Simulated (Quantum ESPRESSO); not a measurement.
# BH3 (Pm-3m): what a setting does to the phonons, part 4 of 5

Aim: how the phonons of BH3 (Pm-3m) move with one setting, and at what cost.

Quantum ESPRESSO 7.5; DFT LDA, scalar-relativistic, plane waves, GBRV ultrasoft pseudopotentials.

So far. Step 14 (Linear response at Γ, degauss 0.02 Ry): The highest optical mode lies at 1615.2 cm⁻¹, +4.3 from the run before, and the lowest at 388.0 cm⁻¹. Step 19 (The series together: degauss): The loosest runs are far off; in its optical modes the run next to the reference lies 3.76 cm⁻¹ from it. The relaxed cell has a = 2.786 Å (conventional setting).

The structure was built from a prototype and need not be the compound's stable phase.

### 20. Zone-centre response, tr2_ph 1e-08

tr2_ph bounds the squared change of the induced potential; errors in the frequencies go with its root.

It starts from a fresh copy of the ground state of step 13.

Contents of ph.in:

```
phonons
&INPUTPH
  prefix       = 'x'
  outdir       = './tmp'
  fildyn       = 's.dyn'
  tr2_ph       = 1.0d-08
  alpha_mix(1) = 0.4
  nmix_ph      = 8
/
0.000000000000 0.000000000000 0.000000000000
```

Command:

```sh
$ OMP_NUM_THREADS=1 mpirun -n 4 ph.x -nk 4 -in ph.in > ph.out
```

The program printed:

```text
[banners, grids, parts of the stress and lines that vanish by symmetry left out]
[banner, memory and clock lines left out]
Program PHONON v.7.5

[...]
Exchange-correlation= PZ
                           (   1   1   0   0   0   0   0)
[...]
kinetic-energy cut-off    =      40.0000  Ry
     charge density cut-off    =     240.0000  Ry
     convergence threshold     =      1.0E-08
[...]
Exchange-correlation= PZ
                           (   1   1   0   0   0   0   0)
[...]
q = (   0.0000000   0.0000000   0.0000000 )
     49 Sym.Ops. (with q -> -q+G )
     G cutoff =  168.5463  (   9093 G-vectors)     FFT grid: ( 25, 25, 25)
     G cutoff =  112.3642  (   4945 G-vectors)  smooth grid: ( 24, 24, 24)
     number of k points=    84  Marzari-Vanderbilt smearing, width (Ry)=  0.0200
[...]
Mode symmetry, O_h (m-3m)  point group:
[...]
Representation #   1 modes #   1   2   3
[...]
End of self-consistent calculation
[...]
End of self-consistent calculation
     Convergence has been achieved
[...]
q = (    0.000000000   0.000000000   0.000000000 )
[...]
freq (    1) =     -29.453253 [THz] =    -982.454753 [cm-1]
     freq (    2) =     -29.453253 [THz] =    -982.454753 [cm-1]
     freq (    3) =     -29.453253 [THz] =    -982.454753 [cm-1]
     freq (    4) =     -29.385090 [THz] =    -980.181103 [cm-1]
     freq (    5) =     -29.385090 [THz] =    -980.181103 [cm-1]
     freq (    6) =     -29.385090 [THz] =    -980.181103 [cm-1]
     freq (    7) =      10.419881 [THz] =     347.569833 [cm-1]
     freq (    8) =      10.419881 [THz] =     347.569833 [cm-1]
     freq (    9) =      10.419881 [THz] =     347.569833 [cm-1]
     freq (   10) =      33.941046 [THz] =    1132.151423 [cm-1]
     freq (   11) =      33.941046 [THz] =    1132.151423 [cm-1]
     freq (   12) =      33.941046 [THz] =    1132.151423 [cm-1]
[...]
Mode symmetry, O_h (m-3m)  point group:
     freq (   1-   3) =       -982.5  [cm-1]   --> T_1u G_15  G_4- I
     freq (   4-   6) =       -980.2  [cm-1]   --> T_2u G_25  G_5-
     freq (   7-   9) =        347.6  [cm-1]   --> T_1u G_15  G_4- I
     freq (  10-  12) =       1132.2  [cm-1]   --> T_1u G_15  G_4- I
```

The job ended after 6.8 s (4 MPI ranks of Arm Neoverse V1, shared host; 27 s of CPU time).

### 21. Zone-centre response, tr2_ph 1e-10

It starts from a fresh copy of the ground state of step 13.

Changes to ph.in since step 20:

```diff
@@ -5,3 +5,3 @@
   fildyn       = 's.dyn'
-  tr2_ph       = 1.0d-08
+  tr2_ph       = 1.0d-10
   alpha_mix(1) = 0.4
```

The program printed:

```text
[banners, grids, parts of the stress and lines that vanish by symmetry left out]
[banner, memory and clock lines left out]
Program PHONON v.7.5

[...]
Exchange-correlation= PZ
                           (   1   1   0   0   0   0   0)
[...]
kinetic-energy cut-off    =      40.0000  Ry
     charge density cut-off    =     240.0000  Ry
     convergence threshold     =      1.0E-10
[...]
Exchange-correlation= PZ
                           (   1   1   0   0   0   0   0)
[...]
q = (   0.0000000   0.0000000   0.0000000 )
     49 Sym.Ops. (with q -> -q+G )
     G cutoff =  168.5463  (   9093 G-vectors)     FFT grid: ( 25, 25, 25)
     G cutoff =  112.3642  (   4945 G-vectors)  smooth grid: ( 24, 24, 24)
     number of k points=    84  Marzari-Vanderbilt smearing, width (Ry)=  0.0200
[...]
Mode symmetry, O_h (m-3m)  point group:
[...]
Representation #   1 modes #   1   2   3
[...]
End of self-consistent calculation
[...]
End of self-consistent calculation
     Convergence has been achieved
[...]
q = (    0.000000000   0.000000000   0.000000000 )
[...]
freq (    1) =     -11.165264 [THz] =    -372.433130 [cm-1]
     freq (    2) =     -11.165264 [THz] =    -372.433130 [cm-1]
     freq (    3) =     -11.165264 [THz] =    -372.433130 [cm-1]
     freq (    4) =       6.290963 [THz] =     209.843925 [cm-1]
     freq (    5) =       6.290963 [THz] =     209.843925 [cm-1]
     freq (    6) =       6.290963 [THz] =     209.843925 [cm-1]
     freq (    7) =      19.196706 [THz] =     640.333173 [cm-1]
     freq (    8) =      19.196706 [THz] =     640.333173 [cm-1]
     freq (    9) =      19.196706 [THz] =     640.333173 [cm-1]
     freq (   10) =      49.105015 [THz] =    1637.966990 [cm-1]
     freq (   11) =      49.105015 [THz] =    1637.966990 [cm-1]
     freq (   12) =      49.105015 [THz] =    1637.966990 [cm-1]
[...]
Mode symmetry, O_h (m-3m)  point group:
     freq (   1-   3) =       -372.4  [cm-1]   --> T_1u G_15  G_4- I
     freq (   4-   6) =        209.8  [cm-1]   --> T_1u G_15  G_4- I
     freq (   7-   9) =        640.3  [cm-1]   --> T_2u G_25  G_5-
     freq (  10-  12) =       1638.0  [cm-1]   --> T_1u G_15  G_4- I
```

The job ended after 9.6 s (4 MPI ranks).

### 22. Zone-centre response, tr2_ph 1e-12

It starts from a fresh copy of the ground state of step 13.

Changes to ph.in since step 21:

```diff
@@ -5,3 +5,3 @@
   fildyn       = 's.dyn'
-  tr2_ph       = 1.0d-10
+  tr2_ph       = 1.0d-12
   alpha_mix(1) = 0.4
```

The program printed:

```text
[banners, grids, parts of the stress and lines that vanish by symmetry left out]
[banner, memory and clock lines left out]
Program PHONON v.7.5

[...]
Exchange-correlation= PZ
                           (   1   1   0   0   0   0   0)
[...]
kinetic-energy cut-off    =      40.0000  Ry
     charge density cut-off    =     240.0000  Ry
     convergence threshold     =      1.0E-12
[...]
Exchange-correlation= PZ
                           (   1   1   0   0   0   0   0)
[...]
q = (   0.0000000   0.0000000   0.0000000 )
     49 Sym.Ops. (with q -> -q+G )
     G cutoff =  168.5463  (   9093 G-vectors)     FFT grid: ( 25, 25, 25)
     G cutoff =  112.3642  (   4945 G-vectors)  smooth grid: ( 24, 24, 24)
     number of k points=    84  Marzari-Vanderbilt smearing, width (Ry)=  0.0200
[...]
Mode symmetry, O_h (m-3m)  point group:
[...]
Representation #   1 modes #   1   2   3
[...]
End of self-consistent calculation
[...]
End of self-consistent calculation
     Convergence has been achieved
[...]
q = (    0.000000000   0.000000000   0.000000000 )
[...]
freq (    1) =       1.326212 [THz] =      44.237668 [cm-1]
     freq (    2) =       1.326212 [THz] =      44.237668 [cm-1]
     freq (    3) =       1.326212 [THz] =      44.237668 [cm-1]
     freq (    4) =      11.673134 [THz] =     389.373849 [cm-1]
     freq (    5) =      11.673134 [THz] =     389.373849 [cm-1]
     freq (    6) =      11.673134 [THz] =     389.373849 [cm-1]
     freq (    7) =      19.196706 [THz] =     640.333173 [cm-1]
     freq (    8) =      19.196706 [THz] =     640.333173 [cm-1]
     freq (    9) =      19.196706 [THz] =     640.333173 [cm-1]
     freq (   10) =      48.369456 [THz] =    1613.431387 [cm-1]
     freq (   11) =      48.369456 [THz] =    1613.431387 [cm-1]
     freq (   12) =      48.369456 [THz] =    1613.431387 [cm-1]
[...]
Mode symmetry, O_h (m-3m)  point group:
     freq (   1-   3) =         44.2  [cm-1]   --> T_1u G_15  G_4- I
     freq (   4-   6) =        389.4  [cm-1]   --> T_1u G_15  G_4- I
     freq (   7-   9) =        640.3  [cm-1]   --> T_2u G_25  G_5-
     freq (  10-  12) =       1613.4  [cm-1]   --> T_1u G_15  G_4- I
```

Run time: 12 s. Hardware: 4 MPI ranks.

### 23. Linear response at Γ, tr2_ph 1e-14

It starts from a fresh copy of the ground state of step 13.

Changes to ph.in since step 22:

```diff
@@ -5,3 +5,3 @@
   fildyn       = 's.dyn'
-  tr2_ph       = 1.0d-12
+  tr2_ph       = 1.0d-14
   alpha_mix(1) = 0.4
```

The program printed:

```text
[banners, grids, parts of the stress and lines that vanish by symmetry left out]
[banner, memory and clock lines left out]
Program PHONON v.7.5

[...]
Exchange-correlation= PZ
                           (   1   1   0   0   0   0   0)
[...]
kinetic-energy cut-off    =      40.0000  Ry
     charge density cut-off    =     240.0000  Ry
     convergence threshold     =      1.0E-14
[...]
Exchange-correlation= PZ
                           (   1   1   0   0   0   0   0)
[...]
q = (   0.0000000   0.0000000   0.0000000 )
     49 Sym.Ops. (with q -> -q+G )
     G cutoff =  168.5463  (   9093 G-vectors)     FFT grid: ( 25, 25, 25)
     G cutoff =  112.3642  (   4945 G-vectors)  smooth grid: ( 24, 24, 24)
     number of k points=    84  Marzari-Vanderbilt smearing, width (Ry)=  0.0200
[...]
Mode symmetry, O_h (m-3m)  point group:
[...]
Representation #   1 modes #   1   2   3
[...]
End of self-consistent calculation
[...]
End of self-consistent calculation
     Convergence has been achieved
[...]
q = (    0.000000000   0.000000000   0.000000000 )
[...]
freq (    1) =      -0.422388 [THz] =     -14.089345 [cm-1]
     freq (    2) =      -0.422388 [THz] =     -14.089345 [cm-1]
     freq (    3) =      -0.422388 [THz] =     -14.089345 [cm-1]
     freq (    4) =      11.633786 [THz] =     388.061328 [cm-1]
     freq (    5) =      11.633786 [THz] =     388.061328 [cm-1]
     freq (    6) =      11.633786 [THz] =     388.061328 [cm-1]
     freq (    7) =      18.635002 [THz] =     621.596762 [cm-1]
     freq (    8) =      18.635002 [THz] =     621.596762 [cm-1]
     freq (    9) =      18.635002 [THz] =     621.596762 [cm-1]
     freq (   10) =      48.422093 [THz] =    1615.187164 [cm-1]
     freq (   11) =      48.422093 [THz] =    1615.187164 [cm-1]
     freq (   12) =      48.422093 [THz] =    1615.187164 [cm-1]
[...]
Mode symmetry, O_h (m-3m)  point group:
     freq (   1-   3) =        -14.1  [cm-1]   --> T_1u G_15  G_4- I
     freq (   4-   6) =        388.1  [cm-1]   --> T_1u G_15  G_4- I
     freq (   7-   9) =        621.6  [cm-1]   --> T_2u G_25  G_5-
     freq (  10-  12) =       1615.2  [cm-1]   --> T_1u G_15  G_4- I
```

Elapsed: 17 s, on 4 MPI ranks; 66 s of CPU time.

### 24. Zone-centre response, tr2_ph 1e-16

It starts from a fresh copy of the ground state of step 13.

Changes to ph.in since step 23:

```diff
@@ -5,3 +5,3 @@
   fildyn       = 's.dyn'
-  tr2_ph       = 1.0d-14
+  tr2_ph       = 1.0d-16
   alpha_mix(1) = 0.4
```

The program printed:

```text
[banners, grids, parts of the stress and lines that vanish by symmetry left out]
[banner, memory and clock lines left out]
Program PHONON v.7.5

[...]
Exchange-correlation= PZ
                           (   1   1   0   0   0   0   0)
[...]
kinetic-energy cut-off    =      40.0000  Ry
     charge density cut-off    =     240.0000  Ry
     convergence threshold     =      1.0E-16
[...]
Exchange-correlation= PZ
                           (   1   1   0   0   0   0   0)
[...]
q = (   0.0000000   0.0000000   0.0000000 )
     49 Sym.Ops. (with q -> -q+G )
     G cutoff =  168.5463  (   9093 G-vectors)     FFT grid: ( 25, 25, 25)
     G cutoff =  112.3642  (   4945 G-vectors)  smooth grid: ( 24, 24, 24)
     number of k points=    84  Marzari-Vanderbilt smearing, width (Ry)=  0.0200
[...]
Mode symmetry, O_h (m-3m)  point group:
[...]
Representation #   1 modes #   1   2   3
[...]
End of self-consistent calculation
[...]
End of self-consistent calculation
     Convergence has been achieved
[...]
q = (    0.000000000   0.000000000   0.000000000 )
[...]
freq (    1) =      -0.391711 [THz] =     -13.066069 [cm-1]
     freq (    2) =      -0.391711 [THz] =     -13.066069 [cm-1]
     freq (    3) =      -0.391711 [THz] =     -13.066069 [cm-1]
     freq (    4) =      11.632973 [THz] =     388.034206 [cm-1]
     freq (    5) =      11.632973 [THz] =     388.034206 [cm-1]
     freq (    6) =      11.632973 [THz] =     388.034206 [cm-1]
     freq (    7) =      18.635002 [THz] =     621.596762 [cm-1]
     freq (    8) =      18.635002 [THz] =     621.596762 [cm-1]
     freq (    9) =      18.635002 [THz] =     621.596762 [cm-1]
     freq (   10) =      48.422071 [THz] =    1615.186415 [cm-1]
     freq (   11) =      48.422071 [THz] =    1615.186415 [cm-1]
     freq (   12) =      48.422071 [THz] =    1615.186415 [cm-1]
[...]
Mode symmetry, O_h (m-3m)  point group:
     freq (   1-   3) =        -13.1  [cm-1]   --> T_1u G_15  G_4- I
     freq (   4-   6) =        388.0  [cm-1]   --> T_1u G_15  G_4- I
     freq (   7-   9) =        621.6  [cm-1]   --> T_2u G_25  G_5-
     freq (  10-  12) =       1615.2  [cm-1]   --> T_1u G_15  G_4- I
```

The job ended after 17 s (4 MPI ranks; 68 s of CPU time).

The highest optical mode lies at 1615.2 cm⁻¹, +0.0 from the run before, and the lowest at 388.0 cm⁻¹; 24 response iterations.

### 25. Zone-centre response, tr2_ph 1e-18

It starts from a fresh copy of the ground state of step 13.

Changes to ph.in since step 24:

```diff
@@ -5,3 +5,3 @@
   fildyn       = 's.dyn'
-  tr2_ph       = 1.0d-16
+  tr2_ph       = 1.0d-18
   alpha_mix(1) = 0.4
```

The program printed:

```text
[banners, grids, parts of the stress and lines that vanish by symmetry left out]
[banner, memory and clock lines left out]
Program PHONON v.7.5

[...]
Exchange-correlation= PZ
                           (   1   1   0   0   0   0   0)
[...]
kinetic-energy cut-off    =      40.0000  Ry
     charge density cut-off    =     240.0000  Ry
     convergence threshold     =      1.0E-18
[...]
Exchange-correlation= PZ
                           (   1   1   0   0   0   0   0)
[...]
q = (   0.0000000   0.0000000   0.0000000 )
     49 Sym.Ops. (with q -> -q+G )
     G cutoff =  168.5463  (   9093 G-vectors)     FFT grid: ( 25, 25, 25)
     G cutoff =  112.3642  (   4945 G-vectors)  smooth grid: ( 24, 24, 24)
     number of k points=    84  Marzari-Vanderbilt smearing, width (Ry)=  0.0200
[...]
Mode symmetry, O_h (m-3m)  point group:
[...]
Representation #   1 modes #   1   2   3
[...]
End of self-consistent calculation
[...]
End of self-consistent calculation
     Convergence has been achieved
[...]
q = (    0.000000000   0.000000000   0.000000000 )
[...]
freq (    1) =      -0.376800 [THz] =     -12.568692 [cm-1]
     freq (    2) =      -0.376800 [THz] =     -12.568692 [cm-1]
     freq (    3) =      -0.376800 [THz] =     -12.568692 [cm-1]
     freq (    4) =      11.630831 [THz] =     387.962767 [cm-1]
     freq (    5) =      11.630831 [THz] =     387.962767 [cm-1]
     freq (    6) =      11.630831 [THz] =     387.962767 [cm-1]
     freq (    7) =      18.635899 [THz] =     621.626673 [cm-1]
     freq (    8) =      18.635899 [THz] =     621.626673 [cm-1]
     freq (    9) =      18.635899 [THz] =     621.626673 [cm-1]
     freq (   10) =      48.422958 [THz] =    1615.216015 [cm-1]
     freq (   11) =      48.422958 [THz] =    1615.216015 [cm-1]
     freq (   12) =      48.422958 [THz] =    1615.216015 [cm-1]
[...]
Mode symmetry, O_h (m-3m)  point group:
     freq (   1-   3) =        -12.6  [cm-1]   --> T_1u G_15  G_4- I
     freq (   4-   6) =        388.0  [cm-1]   --> T_1u G_15  G_4- I
     freq (   7-   9) =        621.6  [cm-1]   --> T_2u G_25  G_5-
     freq (  10-  12) =       1615.2  [cm-1]   --> T_1u G_15  G_4- I
```

Run time: 22 s. Hardware: 4 MPI ranks.

The highest optical mode lies at 1615.2 cm⁻¹, +0.0 from the run before, and the lowest at 388.0 cm⁻¹; 31 response iterations.

[end of part 4 of 5]

[Host names and launcher messages were left out of these logs when they were recorded.]

[Logs are printed without paths, hosts, clocks, repeated set-up lines and the standing remarks that a program may print on its own settings, such as how far it seeks lower states.]

[Hosts, paths, dates, database ids (printed as entryN), source tags and the programs' standing remarks are cut or masked in the printed files.]
